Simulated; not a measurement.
# CoFe/ZnS/CoFe: conductance against the thickness of the layer, part 7 of 9

Wanted: T(E), the conductance and its decay constant for CoFe/ZnS/CoFe. Both electrodes are CoFe B2(001) sqrt2 x sqrt2; the barrier is ZnS zinc blende(001) (Zn and S faces). In the first transport cell, after relaxation, the nearest pair of electrode and barrier is Co–Zn at 2.52 Å, at a slant, at the lower face and Co–S at 2.34 Å, at a slant, at the upper one. All share a net of side 4.016 Å, which strains the lower electrode by +0.0 % and the barrier by +4.2 %, against typed lattice constants near PBE's. The first steps treat the bulk electrodes alone.

PBE DFT, plane waves, PAW files (the session's first sound run).

So far, conductance g0 of the junction (G₀): step 7 (conductance, 58 atoms) 0.0403.

The structure was built from a prototype and need not be the compound's stable phase.

## 10. Antiparallel alignment, atomic planes in the barrier 8, gap between the electrodes 12 Å

Level of this step: PBE DFT, plane waves, PAW files; ballistic transmission by layer matching between semi-infinite leads.

The antiparallel state for this cell.

Input file input.yaml:

```yaml
crystal:
  lattice:
    - [4.016, 0.0, 0.0]
    - [0.0, 4.016, 0.0]
    - [0.0, 0.0, 59.9933451781]
  atoms:
    - { symbol: Co, position: [0.0, 0.0, 0.116679608], spin: 1.7 }
    - { symbol: Co, position: [0.5, 0.5, 0.116679608], spin: 1.7 }
    - { symbol: Fe, position: [0.5, 0.0, 0.140427386], spin: 2.4 }
    - { symbol: Fe, position: [0.0, 0.5, 0.140427386], spin: 2.4 }
    - { symbol: Co, position: [0.0, 0.0, 0.164175164], spin: 1.7 }
    - { symbol: Co, position: [0.5, 0.5, 0.164175164], spin: 1.7 }
    - { symbol: Fe, position: [0.5, 0.0, 0.1879229419], spin: 2.4 }
    - { symbol: Fe, position: [0.0, 0.5, 0.1879229419], spin: 2.4 }
    - { symbol: Co, position: [0.0, 0.0, 0.2116707199], spin: 1.7 }
    - { symbol: Co, position: [0.5, 0.5, 0.2116707199], spin: 1.7 }
    - { symbol: Fe, position: [0.5, 0.0, 0.2354184979], spin: 2.4 }
    - { symbol: Fe, position: [0.0, 0.5, 0.2354184979], spin: 2.4 }
    - { symbol: Co, position: [0.0, 0.0, 0.2591662759], spin: 1.7 }
    - { symbol: Co, position: [0.5, 0.5, 0.2591662759], spin: 1.7 }
    - { symbol: Fe, position: [0.5, 0.0, 0.2829140538], spin: 2.4 }
    - { symbol: Fe, position: [0.0, 0.5, 0.2829140538], spin: 2.4 }
    - { symbol: Co, position: [0.0, 0.0, 0.3066618318], spin: 1.7 }
    - { symbol: Co, position: [0.5, 0.5, 0.3066618318], spin: 1.7 }
    - { symbol: Fe, position: [0.5, 0.0, 0.3304096098], spin: 2.4 }
    - { symbol: Fe, position: [0.0, 0.5, 0.3304096098], spin: 2.4 }
    - { symbol: Co, position: [0.0, 0.0, 0.3541573877], spin: 1.7 }
    - { symbol: Co, position: [0.5, 0.5, 0.3541573877], spin: 1.7 }
    - { symbol: Fe, position: [0.5, 0.0, 0.3779051657], spin: 2.4 }
    - { symbol: Fe, position: [0.0, 0.5, 0.3779051657], spin: 2.4 }
    - { symbol: Co, position: [0.0, 0.0, 0.3998303557], spin: 1.7 }
    - { symbol: Co, position: [0.5, 0.5, 0.398413613], spin: 1.7 }
    - { symbol: Zn, position: [0.5, 0.0, 0.4253087663] }
    - { symbol: S, position: [0.0, 0.0, 0.4482833277] }
    - { symbol: Zn, position: [0.0, 0.5, 0.4693565799] }
    - { symbol: S, position: [0.5, 0.5, 0.4913401578] }
    - { symbol: Zn, position: [0.5, 0.0, 0.5120807146] }
    - { symbol: S, position: [0.0, 0.0, 0.5340642925] }
    - { symbol: Zn, position: [0.0, 0.5, 0.5548048493] }
    - { symbol: S, position: [0.5, 0.5, 0.5787484849] }
    - { symbol: Co, position: [0.0, 0.5, 0.5988723375], spin: -1.7 }
    - { symbol: Co, position: [0.5, 0.0, 0.5993885875], spin: -1.7 }
    - { symbol: Fe, position: [0.5, 0.5, 0.6220948343], spin: -2.4 }
    - { symbol: Fe, position: [0.0, 0.0, 0.6220948343], spin: -2.4 }
    - { symbol: Co, position: [0.0, 0.5, 0.6458426123], spin: -1.7 }
    - { symbol: Co, position: [0.5, 0.0, 0.6458426123], spin: -1.7 }
    - { symbol: Fe, position: [0.5, 0.5, 0.6695903902], spin: -2.4 }
    - { symbol: Fe, position: [0.0, 0.0, 0.6695903902], spin: -2.4 }
    - { symbol: Co, position: [0.0, 0.5, 0.6933381682], spin: -1.7 }
    - { symbol: Co, position: [0.5, 0.0, 0.6933381682], spin: -1.7 }
    - { symbol: Fe, position: [0.5, 0.5, 0.7170859462], spin: -2.4 }
    - { symbol: Fe, position: [0.0, 0.0, 0.7170859462], spin: -2.4 }
    - { symbol: Co, position: [0.0, 0.5, 0.7408337241], spin: -1.7 }
    - { symbol: Co, position: [0.5, 0.0, 0.7408337241], spin: -1.7 }
    - { symbol: Fe, position: [0.5, 0.5, 0.7645815021], spin: -2.4 }
    - { symbol: Fe, position: [0.0, 0.0, 0.7645815021], spin: -2.4 }
    - { symbol: Co, position: [0.0, 0.5, 0.7883292801], spin: -1.7 }
    - { symbol: Co, position: [0.5, 0.0, 0.7883292801], spin: -1.7 }
    - { symbol: Fe, position: [0.5, 0.5, 0.8120770581], spin: -2.4 }
    - { symbol: Fe, position: [0.0, 0.0, 0.8120770581], spin: -2.4 }
    - { symbol: Co, position: [0.0, 0.5, 0.835824836], spin: -1.7 }
    - { symbol: Co, position: [0.5, 0.0, 0.835824836], spin: -1.7 }
    - { symbol: Fe, position: [0.5, 0.5, 0.859572614], spin: -2.4 }
    - { symbol: Fe, position: [0.0, 0.0, 0.859572614], spin: -2.4 }
    - { symbol: Co, position: [0.0, 0.5, 0.883320392], spin: -1.7 }
    - { symbol: Co, position: [0.5, 0.0, 0.883320392], spin: -1.7 }
magnetization:
  spin_polarized: true
kpoints:
  mp_grid: { grid: [8, 8, 1] }
scf:
  occupations: { method: fermi_dirac, width: 0.1 }
  max_iter: 150
hamiltonian:
  xc: pbe
output:
  transmission:
    kmesh: [20, 20]
    e_range: [-0.26, 0.27]
    de: 0.0375
    leads: [[10, 14], [46, 50]]
```

Launch:

```
> dft run input.yaml --threads 8 --pin off --max-ram 40960MiB --backend cuda --events-out ev --progress --plain --runs-dir out
```

Numbers of over 12 decimals in the logs are rounded to 6 here.

Output:

```text
[...]
Crystal: 60 atoms, lattice volume = 967.588 Å³
Basis set: ecut = 420 eV, 18905 PW (Γ)
Bands: 623, of which v1, the nominal top of the filled ones, is band 466 counted from 1 (465 counted from 0)
Symmetry: 4 space group operations
[...]
k-points: 25 of 64
[...]
Starting moments: Σ|m| = 105.2 μB on 52 of 60 sites
[...]
filled         : 49.2 meV under the level at which it is neutral
    channels       : 2.187500e0 up, 1.502500e0 down
[...]
slowest decay  : 0.0198 /Å at (0.0500, 0.3000)
[...]
filled         : 50.3 meV under the level at which it is neutral
    channels       : 1.502500e0 up, 2.187500e0 down
[...]
slowest decay  : 0.0380 /Å at (0.0500, 0.3000)
  junction   : crystal 0 to crystal 1, 16.26 to 43.74 Å
    transmission   : 4.545889e-3 up, 2.189907e-2 down
[...]
resistance     : 2.9351e-1 Ω µm² beyond half of each lead's own
[key lines of the parts left out:]
SCF converged after 18 iterations
```

Run time: 4.6 min. Hardware: 1 × NVIDIA GB200 with 8 threads of Arm Neoverse V2, shared host; peak memory 3.2 GiB.

Each spin. The transmission, zone mean by energy, zero at the Fermi level:

```
energy (eV)  transmission, up  transmission, down
     -0.260            8.9e-4              2.8e-4
     -0.223            0.0109              8.4e-4
     -0.185           0.00112             0.00234
     -0.147            0.0122             0.00242
     -0.110            0.0324             0.00249
     -0.072            0.0188             0.00273
     -0.035           0.00755             0.00280
      0.003           0.00455              0.0219
      0.040           0.00416             0.00885
      0.077           0.00287             0.00410
      0.115           0.00252             0.00429
      0.152           0.00219             0.00739
      0.190           0.00246              0.0149
      0.228           0.00260             0.00571
      0.265           0.00295             0.00370
```

G = 3.4e12 S/m² (1/G = 0.295 Ω µm²), 0.50 times the parallel value. The largest error estimate is 78 %, from the leads' potential steps. In the worse lead the potential repeats within 27 meV, which the program flags as too much for a lead, so G carries that doubt.

## 11. Conductance, atomic planes in the barrier 10, gap between the electrodes 14.56 Å

System of this step: CoFe/ZnS/CoFe. The cell holds 62 atoms: 28 Co, 24 Fe, 5 Zn and 5 S. Cell: a = 4.016 Å, b = 4.016 Å, c = 62.557 Å, α = 90.0°, β = 90.0°, γ = 90.0°. Regions: left electrode, 26 atoms (14 Co and 12 Fe); barrier, 10 atoms (5 Zn and 5 S); right electrode, 26 atoms (14 Co and 12 Fe). Vacuum lies along c.

Barrier layers are added or taken out in the middle, and the relaxed faces stay.

Input file input.yaml:

```yaml
crystal:
  lattice:
    - [4.016, 0.0, 0.0]
    - [0.0, 4.016, 0.0]
    - [0.0, 0.0, 62.55650894]
  atoms:
    - { symbol: Co, position: [0.0, 0.0, 0.1118988275], spin: 1.7 }
    - { symbol: Co, position: [0.5, 0.5, 0.1118988275], spin: 1.7 }
    - { symbol: Fe, position: [0.5, 0.0, 0.1346735741], spin: 2.4 }
    - { symbol: Fe, position: [0.0, 0.5, 0.1346735741], spin: 2.4 }
    - { symbol: Co, position: [0.0, 0.0, 0.1574483207], spin: 1.7 }
    - { symbol: Co, position: [0.5, 0.5, 0.1574483207], spin: 1.7 }
    - { symbol: Fe, position: [0.5, 0.0, 0.1802230673], spin: 2.4 }
    - { symbol: Fe, position: [0.0, 0.5, 0.1802230673], spin: 2.4 }
    - { symbol: Co, position: [0.0, 0.0, 0.202997814], spin: 1.7 }
    - { symbol: Co, position: [0.5, 0.5, 0.202997814], spin: 1.7 }
    - { symbol: Fe, position: [0.5, 0.0, 0.2257725606], spin: 2.4 }
    - { symbol: Fe, position: [0.0, 0.5, 0.2257725606], spin: 2.4 }
    - { symbol: Co, position: [0.0, 0.0, 0.2485473072], spin: 1.7 }
    - { symbol: Co, position: [0.5, 0.5, 0.2485473072], spin: 1.7 }
    - { symbol: Fe, position: [0.5, 0.0, 0.2713220538], spin: 2.4 }
    - { symbol: Fe, position: [0.0, 0.5, 0.2713220538], spin: 2.4 }
    - { symbol: Co, position: [0.0, 0.0, 0.2940968005], spin: 1.7 }
    - { symbol: Co, position: [0.5, 0.5, 0.2940968005], spin: 1.7 }
    - { symbol: Fe, position: [0.5, 0.0, 0.3168715471], spin: 2.4 }
    - { symbol: Fe, position: [0.0, 0.5, 0.3168715471], spin: 2.4 }
    - { symbol: Co, position: [0.0, 0.0, 0.3396462937], spin: 1.7 }
    - { symbol: Co, position: [0.5, 0.5, 0.3396462937], spin: 1.7 }
    - { symbol: Fe, position: [0.5, 0.0, 0.3624210403], spin: 2.4 }
    - { symbol: Fe, position: [0.0, 0.5, 0.3624210403], spin: 2.4 }
    - { symbol: Co, position: [0.0, 0.0, 0.383447877], spin: 1.7 }
    - { symbol: Co, position: [0.5, 0.5, 0.3820891832], spin: 1.7 }
    - { symbol: Zn, position: [0.5, 0.0, 0.407882346] }
    - { symbol: S, position: [0.0, 0.0, 0.4299155575] }
    - { symbol: Zn, position: [0.0, 0.5, 0.4501253632] }
    - { symbol: S, position: [0.5, 0.5, 0.4712081954] }
    - { symbol: Zn, position: [0.5, 0.0, 0.4910989374] }
    - { symbol: S, position: [0.0, 0.0, 0.5121817696] }
    - { symbol: Zn, position: [0.0, 0.5, 0.5320725117] }
    - { symbol: S, position: [0.5, 0.5, 0.5531553438] }
    - { symbol: Zn, position: [0.5, 0.0, 0.5730460859] }
    - { symbol: S, position: [0.0, 0.0, 0.5960086651] }
    - { symbol: Co, position: [0.5, 0.0, 0.6153079715], spin: 1.7 }
    - { symbol: Co, position: [0.0, 0.5, 0.6158030689], spin: 1.7 }
    - { symbol: Fe, position: [0.0, 0.0, 0.6375789597], spin: 2.4 }
    - { symbol: Fe, position: [0.5, 0.5, 0.6375789597], spin: 2.4 }
    - { symbol: Co, position: [0.5, 0.0, 0.6603537063], spin: 1.7 }
    - { symbol: Co, position: [0.0, 0.5, 0.6603537063], spin: 1.7 }
    - { symbol: Fe, position: [0.0, 0.0, 0.6831284529], spin: 2.4 }
    - { symbol: Fe, position: [0.5, 0.5, 0.6831284529], spin: 2.4 }
    - { symbol: Co, position: [0.5, 0.0, 0.7059031995], spin: 1.7 }
    - { symbol: Co, position: [0.0, 0.5, 0.7059031995], spin: 1.7 }
    - { symbol: Fe, position: [0.0, 0.0, 0.7286779462], spin: 2.4 }
    - { symbol: Fe, position: [0.5, 0.5, 0.7286779462], spin: 2.4 }
    - { symbol: Co, position: [0.5, 0.0, 0.7514526928], spin: 1.7 }
    - { symbol: Co, position: [0.0, 0.5, 0.7514526928], spin: 1.7 }
    - { symbol: Fe, position: [0.0, 0.0, 0.7742274394], spin: 2.4 }
    - { symbol: Fe, position: [0.5, 0.5, 0.7742274394], spin: 2.4 }
    - { symbol: Co, position: [0.5, 0.0, 0.797002186], spin: 1.7 }
    - { symbol: Co, position: [0.0, 0.5, 0.797002186], spin: 1.7 }
    - { symbol: Fe, position: [0.0, 0.0, 0.8197769327], spin: 2.4 }
    - { symbol: Fe, position: [0.5, 0.5, 0.8197769327], spin: 2.4 }
    - { symbol: Co, position: [0.5, 0.0, 0.8425516793], spin: 1.7 }
    - { symbol: Co, position: [0.0, 0.5, 0.8425516793], spin: 1.7 }
    - { symbol: Fe, position: [0.0, 0.0, 0.8653264259], spin: 2.4 }
    - { symbol: Fe, position: [0.5, 0.5, 0.8653264259], spin: 2.4 }
    - { symbol: Co, position: [0.5, 0.0, 0.8881011725], spin: 1.7 }
    - { symbol: Co, position: [0.0, 0.5, 0.8881011725], spin: 1.7 }
magnetization:
  spin_polarized: true
kpoints:
  mp_grid: { grid: [8, 8, 1] }
scf:
  occupations: { method: fermi_dirac, width: 0.1 }
  max_iter: 150
hamiltonian:
  xc: pbe
output:
  transmission:
    kmesh: [20, 20]
    e_range: [-0.26, 0.27]
    de: 0.0375
    leads: [[10, 14], [48, 52]]
```

Output:

```text
[...]
Crystal: 62 atoms, lattice volume = 1008.927 Å³
Basis set: ecut = 420 eV, 19705 PW (Γ)
Bands: 634, of which v1, the nominal top of the filled ones, is band 475 counted from 1 (474 counted from 0)
Symmetry: 4 space group operations
[...]
k-points: 25 of 64
[...]
Starting moments: Σ|m| = 105.2 μB on 52 of 62 sites
[...]
filled         : 49.6 meV under the level at which it is neutral
    channels       : 2.187500e0 up, 1.502500e0 down
[...]
slowest decay  : 0.0332 /Å at (0.3000, 0.0500)
[...]
filled         : 50.8 meV under the level at which it is neutral
    channels       : 2.187500e0 up, 1.502500e0 down
[...]
slowest decay  : 0.0438 /Å at (0.1500, 0.5000)
  junction   : crystal 0 to crystal 1, 14.84 to 47.72 Å
    transmission   : 9.659773e-3 up, 1.736228e-3 down
[...]
resistance     : 3.7877e-1 Ω µm² beyond half of each lead's own
[key lines of the parts left out:]
SCF converged after 17 iterations
```

Run time: 4.8 min. Hardware: 1 × NVIDIA GB200 with 8 threads; peak memory 3.2 GiB.

G = 2.6e12 S/m² (1/G = 0.380 Ω µm²), 0.39 times the step before of this kind. The largest error estimate is 45 %, from the leads' potential steps. In the worse lead the potential repeats within 62 meV, which the program flags as too much for a lead, so G carries that doubt.

## 12. Comparing the runs

Times are for 1 × NVIDIA GB200 with 8 threads of Arm Neoverse V2, shared host. The runs compared:

```
no.  gap between the electrodes (Å)  junction conductance (S/m²)  resistance-area product beyond the leads (Ω um²)     time  memory (GiB)
  1                            6.87                      5.97e13                                           0.01527  4.3 min           3.0
  2                            9.44                      1.94e13                                           0.05034  4.5 min           3.1
  3                              12                      6.75e12                                            0.1467  4.7 min           3.1
  4                           14.56                      2.63e12                                            0.3788  4.8 min           3.2
```

The runs together, line t_junction_0_up. The t_junction_0_up by energy, zero at the Fermi level:

```
energy (eV)   6.87    9.44      12    14.56
     -0.260  0.209  0.0609  0.0198  0.00760
     -0.223  0.206  0.0609  0.0202  0.00765
     -0.185  0.194  0.0588  0.0200  0.00776
     -0.147  0.197  0.0594  0.0204  0.00808
     -0.110  0.200  0.0591  0.0208  0.00836
     -0.072  0.205  0.0598  0.0214  0.00876
     -0.035  0.213  0.0624  0.0222  0.00919
      0.003  0.216  0.0637  0.0230  0.00966
      0.040  0.219  0.0651  0.0238   0.0102
      0.077  0.218  0.0663  0.0245   0.0107
      0.115  0.216  0.0678  0.0252   0.0113
      0.152  0.217  0.0696  0.0263   0.0120
      0.190  0.226  0.0719  0.0277   0.0127
      0.228  0.237  0.0738  0.0289   0.0135
      0.265  0.240  0.0772  0.0303   0.0144
```

[end of part 7 of 9]

[Logs are printed without paths, hosts, clocks, repeated set-up lines and the standing remarks that a program may print on its own settings, such as how far it seeks lower states.]

[Hosts, paths, dates, database ids (printed as entryN), source tags and the programs' standing remarks are cut or masked in the printed files.]
